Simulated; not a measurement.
# Lattice dynamics of BiCl3 (model cell, started as ReO3 type), part 2 of 3

Aim: the vibrations of BiCl3 (model cell, started as ReO3 type), their spectra, and whether the structure is stable.

DFT PBE, scalar-relativistic, plane waves, PAW.

So far. Step 3 (Relaxing to small forces for the phonons): The forces vanish by symmetry and the pressure is -0.007 GPa, within the tolerances set. The cell now holds 40.37 Å³/atom. The relaxed cell has a = 5.445 Å (conventional setting).

The structure was built from a prototype and need not be the compound's stable phase.

## (4) Modes at Γ

The zone centre comes first: it holds the modes that light can see, as far as symmetry allows. The response to a homogeneous field gives the Born charges and the dielectric tensor, and its change with displacement the Raman tensors.

input.yaml

```yaml
crystal:
  lattice:
    - [5.4453001121, 0.0, 0.0]
    - [0.0, 5.4453001121, 0.0]
    - [0.0, 0.0, 5.4453001121]
  atoms:
    - { symbol: Bi, position: [0.0, 0.0, 0.0] }
    - { symbol: Cl, position: [0.5, 0.0, 0.0] }
    - { symbol: Cl, position: [0.0, 0.5, 0.0] }
    - { symbol: Cl, position: [0.0, 0.0, 0.5] }
kpoints:
  mp_grid: { grid: [4, 4, 4] }
hamiltonian:
  xc: pbe
scf:
  occupations: { method: fixed }
output:
  eigenvalues: true
phonons:
  method: dfpt
  dielectric: true
  rigid_motions: translations
  raman: true
```

The run is started by

```bash
dft run input.yaml --threads 4 --pin off --max-ram 7168MiB --backend cpu --events-out ev --progress --plain --runs-dir out
```

Numbers of over 12 decimals in the logs are rounded to 6 here.

The program printed:

```text
[...]
Crystal: 4 atoms, lattice volume = 161.460 Å³
Basis set: ecut = 420 eV, 3119 PW (Γ), exchange–correlation on 80×80×80 points (8 copies of the dense FFT grid, shifted against one another)
Bands: 22, of which v1, the nominal top of the filled ones, is band 18 counted from 1 (17 counted from 0)
Symmetry: 48 space group operations
k-points: 30 of 64 (irreducible under 2 space group operations, time reversal used)
[...]
SCF iter   1: F=—  HF=-15638.665183 eV  |F-HF|=—  |Δ(HF+E_count)|=         —  Δρ=1.51e-3  dr2=1.12e-2  ethr=1.77e-3  ⟨swp⟩=5.1  Hψ=2862  notcnv=0  defer=51
[...]
SCF iter   8: F=-15638.666309 eV  HF=-15638.666309 eV  |F-HF|=1.46e-11  |Δ(HF+E_count)|=  1.07e-10  Δρ=1.01e-7  dr2=2.43e-11  ethr=1.00e-12  ⟨swp⟩=12.6  Hψ=5074  notcnv=0
SCF 1 converged in 8 iterations: F = -15638.666309 eV  dr2 = 2.43e-11
[...]
DFPT response loops at Γ: preconditioner auto → none (the input reference at scf.mixing.eps_inf says where Resta's filter doesn't serve); β = 0.50; Broyden in place of MSR1
── the response to a field inside a basis, on 8×8×8 k-points: an SCF that follows is theirs, and a resumed run solves both again ──
Bands: 19, of which v1, the nominal top of the filled ones, is band 18 counted from 1 (17 counted from 0)
k-points: 20
[...]
Eigensolver: Dense (20 Hₖ)
SCF iter   1: F=—  HF=-15638.715404 eV  |F-HF|=—  |Δ(HF+E_count)|=         —  Δρ=8.98e-4  dr2=1.26e-3  ethr=1.00e-1
[...]
SCF iter   8: F=-15638.715049 eV  HF=-15638.715049 eV  |F-HF|=1.00e-10  |Δ(HF+E_count)|=   1.38e-9  Δρ=4.75e-8  dr2=7.32e-12  ethr=1.00e-12
SCF 1 converged in 8 iterations: F = -15638.715049 eV  dr2 = 7.32e-12
[...]
WARN: field response: the Raman tensors and χ⁽²⁾ stand inside a basis, whose 8×8×8 points do not settle the susceptibility there: take them as unconverged, whatever they are read to err by, and compare with a denser kpoints.mp_grid
WARN: field response: inside a basis, on 8×8×8 points, no mesh in reach settles it: take ε∞, Z* and everything formed from them with what they may err, as stated (eps_inf_uncertainty, zstar_uncertainty_e), and compare with field_mesh: kpoints on a denser kpoints.mp_grid
WARN: field response: ε∞ stands inside a basis, on 8×8×8 points; the force constants stand on the 4×4×4 k-mesh, whose period is 8.26 times the interband length at k = (-0.5000, -0.5000, -0.5000), direct gap 1.266 eV, under 14: take them and everything formed from them as unconverged, and compare with a denser kpoints.mp_grid
SCF converged after 8 iterations
Free energy (F): -15638.666309 eV
[...]
Internal energy: -15638.666309 eV  (E = F + TS)
E sigma→0 (E₀):  -15638.666309 eV
Fermi energy:    0.563926 eV
[...]
--- Band table (eV; the first three rows and the last of 30) ---
  k-point 0: bands = [... 14 lower, -0.9445, -0.8968, -0.8968, -0.8968, 6.1039, 6.5240, 6.5240, 6.5240]
  k-point 1: bands = [... 14 lower, -0.9902, -0.9323, -0.9156, -0.9156, 4.7441, 6.1988, 6.1988, 6.5984]
  k-point 2: bands = [... 14 lower, -0.9672, -0.9448, -0.9160, -0.9160, 2.8725, 5.9900, 5.9900, 7.6647]
  k-point 29: bands = [... 14 lower, -0.4286, -0.4286, -0.4286, 0.5639, 1.8304, 1.8304, 1.8304, 7.4442]
--- Phonons (Γ-DFPT): 3 representative perturbations + reference, on 30 of 64 k-points (Σ response iterations 9) ---
  k mesh reduced under 2 symmetry operations, with k and −k counted as one. Each operation leaves every solved perturbation unchanged. A smaller set is not considered because the run solves the response to a homogeneous field
  ASR residual: 7.204e-5 → 0.000e0 eV/Å²; symmetrization residual: 1.241e-5 eV/Å²
  ASR residual per site (eV/Å²): 1.22e-5 7.20e-5 7.20e-5 7.20e-5
  Γ frequencies (cm⁻¹): -96.94 -96.94 -96.94 0.00 0.00 0.00 2.60 2.60 2.60 39.40 39.40 39.40
  ε∞ (high-frequency dielectric tensor):
        5.280843     0.000000     0.000000
        0.000000     5.280843     0.000000
        0.000000     0.000000     5.280843
  softest optical mode at Γ: -96.94 cm⁻¹; the repairs (sum rule, projections) moved no ω² at Γ by more than (1.30 cm⁻¹)²
  Born effective charges Z* (e; rows j = field, columns β = displacement):
    site 0:
         6.60363    0.00000    0.00000
        -0.00000    6.60363    0.00000
        -0.00000    0.00000    6.60363
    site 1:
        -5.86679    0.00000   -0.00000
         0.00000   -0.36842    0.00000
        -0.00000   -0.00000   -0.36842
    site 2:
        -0.36842   -0.00000    0.00000
         0.00000   -5.86679    0.00000
         0.00000    0.00000   -0.36842
    site 3:
        -0.36842   -0.00000    0.00000
        -0.00000   -0.36842    0.00000
         0.00000    0.00000   -5.86679
  Z* charge neutrality: 7.445e-4 e pre-enforcement
  solved inside a basis spanned on kpoints, on 8×8×8 k-points transformed towards the longest dipole, which do not settle them: ε∞ is read to err by 6.3e-2, Z* by 2.9e-1 e (field_mesh: kpoints solves on kpoints); Z* is corrected for what the basis lacks
  Raman tensors (in the event stream and the table raman_tensors.tsv): an entry may err by 7.5e-3 Å², one of the second-order susceptibility by 3.0e-19 pm/V (basis, points and sum rule); their sum over the sites missed zero by 3.388e-20 Å² ahead of its enforcement
  optical modes at Γ without the LO–TO term, one row a degenerate level:
      ω (cm⁻¹)  modes    IR ((D/Å)²/amu)  static Raman (Å⁴/amu)  depolarisation
        -96.94      3            79.4101                 0.0000               —
          2.60      3             0.0000                 0.0000               —
         39.40      3             2.7622                 0.0000               —
  optical modes at Γ + LO–TO along q̂ = [1.0000, 0.0000, 0.0000]:
      ω (cm⁻¹)  modes    IR ((D/Å)²/amu)  static Raman (Å⁴/amu)  depolarisation
        -96.94      2            52.9401                 0.0000               —
          2.60      3             0.0000                 0.0000               —
         33.43      1             0.0313                 0.0000               —
         39.40      2             1.8415                 0.0000               —
        244.04      1            27.3595                 0.0000               —
  optical modes at Γ + LO–TO along q̂ = [0.0000, 1.0000, 0.0000]:
      ω (cm⁻¹)  modes    IR ((D/Å)²/amu)  static Raman (Å⁴/amu)  depolarisation
        -96.94      2            52.9401                 0.0000               —
          2.60      3             0.0000                 0.0000               —
         33.43      1             0.0313                 0.0000               —
         39.40      2             1.8415                 0.0000               —
        244.04      1            27.3595                 0.0000               —
  optical modes at Γ + LO–TO along q̂ = [0.0000, 0.0000, 1.0000]:
      ω (cm⁻¹)  modes    IR ((D/Å)²/amu)  static Raman (Å⁴/amu)  depolarisation
        -96.94      2            52.9401                 0.0000               —
          2.60      3             0.0000                 0.0000               —
         33.43      1             0.0313                 0.0000               —
         39.40      2             1.8415                 0.0000               —
        244.04      1            27.3595                 0.0000               —
```

Wall time 1.9 min (4 threads of Arm Neoverse V2, shared host); peak memory 1.5 GiB; 7.3 min of CPU time.

Numbers from this step:

```yaml
sum_rule_residual_before_enforcement: 7.20e-5 eV/Å²
miss_of_the_charge_sum_rule: 7.44e-4 e
estimated_error_of_the_dielectric_tensor: 0.06266
estimated_error_of_the_born_charges: 0.2870 e
point_group: m-3m
highest_optical_mode_at_the_zone_centre_no_lo_to_term: 39.4 cm⁻¹
lowest_optical_zone_centre_mode: -96.94 cm⁻¹
mean_high_frequency_dielectric_constant: 5.281
largest_born_charge_third_of_the_trace: 6.604 e
top_of_the_zone_centre_spectrum_with_the_field: 244.0 cm⁻¹
```

Without the LO-TO term. Patterns of degenerate modes are one choice out of their space. The modes at Γ (shares of kinetic energy by element, %) (negative means imaginary):

```
mode  frequency (cm⁻¹)  symmetry  Bi %  Cl %
   1             -96.9       T1u    24    76
   2             -96.9       T1u    24    76
   3             -96.9       T1u    24    76
   4               0.0  acoustic    66    34
   5               0.0  acoustic    66    34
   6               0.0  acoustic    66    34
   7               2.6       T2u     0   100
   8               2.6       T2u     0   100
   9               2.6       T2u     0   100
  10              39.4       T1u    10    90
  11              39.4       T1u    10    90
  12              39.4       T1u    10    90
```

Displacements in mode 3 (-96.9 cm⁻¹), the largest set to 1:
```
Bi1  0.00  0.04 -0.24
Cl2  0.00 -0.03  0.20
Cl3  0.00 -0.15  0.20
Cl4  0.00 -0.03  1.00
```

Displacements in mode 11 (39.4 cm⁻¹), the largest set to 1:
```
Bi1  0.00 -0.03 -0.22
Cl2 -0.01  0.15  1.00
Cl3  0.02 -0.11  1.00
Cl4  0.02  0.15 -0.71
```

High-frequency dielectric tensor, which the program warns is not settled by the k meshes in reach. Tensor:

```
       x      y      z
x  5.281      0      0
y      0  5.281      0
z      0      0  5.281
```

Optical modes at the zone centre, without and with the macroscopic field of the longitudinal modes; each column is sorted by frequency, so a row need not hold one and the same mode. Modes with and without the field, by row:

```
rank among optical modes  no field (cm⁻¹)  q along (1, 0, 0) (cm⁻¹)
                       1            -96.9                     -96.9
                       2            -96.9                     -96.9
                       3            -96.9                       2.6
                       4              2.6                       2.6
                       5              2.6                       2.6
                       6              2.6                      33.4
                       7             39.4                      39.4
                       8             39.4                      39.4
                       9             39.4                       244
```

Born charge (rows field, columns displacement) (e), principal values of the symmetric part by kind of site:

```
atom  atoms with these values    low  middle   high   mean
 Bi1                        1   6.60    6.60   6.60   6.60
 Cl2                        3  -5.87   -0.37  -0.37  -2.20
```

In full for Cl2:

```
-5.87  0.00  0.00
 0.00 -0.37  0.00
 0.00  0.00 -0.37
```

Transverse modes; imaginary modes are left out. Infrared lines, with heights relative to the strongest:

```
position (cm⁻¹)  label  relative intensity
              3    T2u                 0.0
             39    T1u                 100
```

Before it was imposed, the acoustic sum rule was missed by 7.2e-5 eV/Å² and the charge sum rule by 7.4e-4 e. Small misses are needed for a sound result but don't prove that mesh and cutoff are converged. The lowest optical mode is imaginary, 96.9i cm⁻¹, so the energy falls along it.

The log warns of the k mesh: “the force constants stand on the 4×4×4 k-mesh, whose period is 8.26 times the interband length at k = (-0.5000, -0.5000, -0.5000), direct gap 1.266 eV, under 14: take them and everything formed from them as unconverged”.

[end of part 2 of 3]

[Logs are printed without paths, hosts, clocks, repeated set-up lines and the standing remarks that a program may print on its own settings, such as how far it seeks lower states.]

[Hosts, paths, dates, database ids (printed as entryN), source tags and the programs' standing remarks are cut or masked in the printed files.]
